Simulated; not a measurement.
# 1T-VSSe monolayer in a perpendicular field, part 2 of 2

What dipole does a perpendicular field induce in the 1T-VSSe monolayer? A positive field points along +c.

Plane-wave DFT, PBE-D3(BJ), built-in PAW.

So far. Step 8 (Response, atoms held): The induced dipole is that of a conductor 5.22 Å thick. Step 9 (Field on, atoms free, field 0.1 V/Å): The dipole is -5.4e-4 e·Å, 0.0269 e·Å from its value without field.

### 10. Field on, atoms free, field -0.1 V/Å

The opposite sign, again from the field-free geometry; the difference of the two cancels what relaxes without a field.

input.yaml

```yaml
crystal:
  lattice:
    - [3.2225458048, 0.0, 0.0]
    - [-1.6112729024, 2.7908065318, 0.0]
    - [0.0, 0.0, 21.0559611664]
  atoms:
    - { symbol: Se, position: [0.6666666667, 0.3333333333, 0.4274323993], spin: -0.04 }
    - { symbol: V, position: [0.0, 0.0, 0.5056544638], spin: 0.48 }
    - { symbol: S, position: [0.3333333333, 0.6666666667, 0.5725676007], spin: -0.01 }
magnetization:
  spin_polarized: true
kpoints:
  mp_grid: { grid: [12, 12, 1] }
hamiltonian:
  xc: pbe
  dispersion: d3bj
scf:
  occupations: { method: fermi_dirac, width: 0.02585 }
  convergence: { dr2_threshold: 1.0e-10 }
efield:
  axis: 3
  dipole_correction: true
  ramp_position: 0.97
  ramp_width: 0.06
  amplitude: -0.1
relax:
  f_tol: 0.001
  max_steps: 60
output:
  write_potential: true
  write_density: true
  volumetric_format: npy
```

The run is started by

```sh
> dft run input.yaml --threads 4 --pin off --max-ram 6144MiB --backend cpu --events-out ev --progress --plain --runs-dir out
```

The job ended after 15 s (4 threads of Intel Xeon Platinum 8488C (Sapphire Rapids), shared host; peak memory 0.64 GiB; 57 s of CPU time).

Hardly anything moved in the relaxation; the energy changed by under 0.2 meV an atom.

This step gave:

```
energy at zero smearing : -9286.8300 eV
total moment            : 0.6652 μB
site moments            : -0.03956, 0.5770, -0.003862 μB
dipole along the normal : -0.05257 e·Å
```

The relaxation took 4 steps and lowered the energy by 2.7e-5 eV; the largest force on the free atoms ends at 4.0e-6 eV/Å.

The dipole is -0.0526 e·Å, -0.0252 e·Å from its value without field.

### 11. Response, atoms relaxed

This step: plane-wave DFT, PBE-D3(BJ), built-in PAW; response to a field along the normal, atoms relaxed.

The same analysis on the two relaxed runs holds the ionic part too; their mesh is coarser, so small differences from the held value can come from that.

Numbers from this step:

```yaml
equivalent_conductor_thickness_p_eps_0ae: 5.235 Å
distance_between_the_outer_atoms: 3.057 Å
```

Table of dipole of the cell by applied field:

```csv
applied field (V/Å),dipole of the cell (e·Å)
-0.1000,-0.0526
0.1000,-5.4e-4
```

Total moment against applied field:

```csv
applied field (V/Å),total moment (μB)
-0.1000,0.665
0.1000,-0.676
```

Local field over the applied field, running mean. From the potentials at -0.1 and 0.1 V/Å; running mean over 2.5 Å. The local field over applied field by z:

```csv
z (Å),local field over applied field
4.5,0.998
5.0,0.995
5.5,0.986
6.0,0.961
6.5,0.900
7.0,0.783
7.5,0.617
8.0,0.439
8.5,0.272
9.0,0.135
9.5,0.0526
10.0,0.00154
10.5,0.00435
11.0,0.0337
11.5,0.0819
12.0,0.158
12.5,0.324
13.0,0.487
13.5,0.643
14.0,0.790
14.5,0.914
15.0,0.969
15.5,0.990
16.0,0.997
16.5,0.999
```

The induced electron density oscillates, so the rows of the table below give means over windows of 0.5 Å about each position, cut where the curve ends. Its maxima inside the range that stand out by 2 % of the span (Å: e/Å³ per V/Å): 7.90: 0.00352, 9.21: 0.00282, 10.97: 0.00800. Its minima: 8.77: -0.00158, 10.24: -0.00716, 12.87: -0.00519.

Electrons, planar mean, per unit field. The induced electron density by z; means over each step:

```csv
z (Å),induced electron density (e/Å³ per V/Å)
4.5,7.1e-6
5.0,2.2e-5
5.5,6.8e-5
6.0,2.0e-4
6.5,5.3e-4
7.0,0.00132
7.5,0.00265
8.0,0.00321
8.5,4.4e-4
9.0,6.1e-4
9.5,0.00110
10.0,-0.00409
10.5,-0.00267
11.0,0.00671
11.5,0.00251
12.0,-3.6e-4
12.5,-0.00285
13.0,-0.00476
13.5,-0.00285
14.0,-0.00116
14.5,-4.3e-4
15.0,-1.4e-4
15.5,-4.7e-5
16.0,-1.5e-5
16.5,-4.5e-6
```

The induced dipole is that of a conductor 5.23 Å thick.

### 12. The same run with other settings

This step: plane-wave DFT, PBE-D3(BJ), built-in PAW.

An input spoilt on purpose, to show how the run answers: it repeats the earlier run at 0.1 V/Å with efield.ramp_width from 0.06 to 0.9, and scf.max_iter set to 100.

input.yaml, the sections that differ from step 10:

```yaml
kpoints:
  mp_grid: { grid: [18, 18, 1] }
  band_path:
    path: [[0, 0, 0], [0.5, 0, 0], [0.33333333, 0.33333333, 0], [0, 0, 0]]
    npoints: 16
scf:
  occupations: { method: fermi_dirac, width: 0.02585 }
  convergence: { dr2_threshold: 1.0e-10 }
  max_iter: 100
efield:
  axis: 3
  dipole_correction: true
  ramp_position: 0.97
  ramp_width: 0.9
  amplitude: 0.1
# crystal, magnetization, hamiltonian, output: as in step 10
# relax: removed
```

Elapsed: 0.23 s, on 4 threads; peak memory 0.41 GiB.

The input was rejected at the start.

The program's message: “Error: efield: ion 0 (Se) at fractional coordinate 0.4274 along the field axis lies inside the sawtooth ramp with 2 of the planes that the density is read on at each end, [0.9561, 0.8839] — the ramp m …”

The fault put into the input: a ramp so wide that it reaches the atoms.

### 13. A changed input

An input spoilt on purpose, to show how the run answers: it repeats the earlier run at 0.1 V/Å with efield.ramp_width from 0.06 to 0.9, and scf.max_iter set to 75.

Edit input.yaml of step 12 so:

```diff
@@ -22,3 +22,3 @@
   convergence: { dr2_threshold: 1.0e-10 }
-  max_iter: 100
+  max_iter: 75
 efield:
```

Elapsed: 0.23 s, on 4 threads; peak memory 0.41 GiB.

The program refused the input before any cycle.

The program's message: “Error: efield: ion 0 (Se) at fractional coordinate 0.4274 along the field axis lies inside the sawtooth ramp with 2 of the planes that the density is read on at each end, [0.9561, 0.8839] — the ramp m …”

The fault put into the input: a ramp so wide that it reaches the atoms.

### 14. Summary of results

* gap without field: none
* work function, upper face: 5.45 eV
* step between the vacuum levels: 0.551 eV
* equivalent conductor thickness, atoms held: 5.22 Å
* equivalent conductor thickness, atoms relaxed: 5.23 Å

What this shows: The induced dipole equals that of a perfect conductor 5.22 Å thick, while the outer atoms lie 3.06 Å apart. The two faces differ: the vacuum level above lies 0.55 eV higher than the one below. There is no gap over 0.03 eV, with or without the field. For an open d or f shell that can be the fault of a semilocal functional without a Hubbard term. The magnetic order is the one reached from the typed start; other orders were not compared. Spin-orbit coupling is left out.

[Logs are printed without paths, hosts, clocks, repeated set-up lines and the standing remarks that a program may print on its own settings, such as how far it seeks lower states.]

[Hosts, paths, dates, database ids (printed as entryN), source tags and the programs' standing remarks are cut or masked in the printed files.]

[Maps of the electrostatic potential energy from the program leave out the sawtooth potential of an applied field or a dipole correction, so their vacuum need not be flat; planar profiles and work functions include it.]
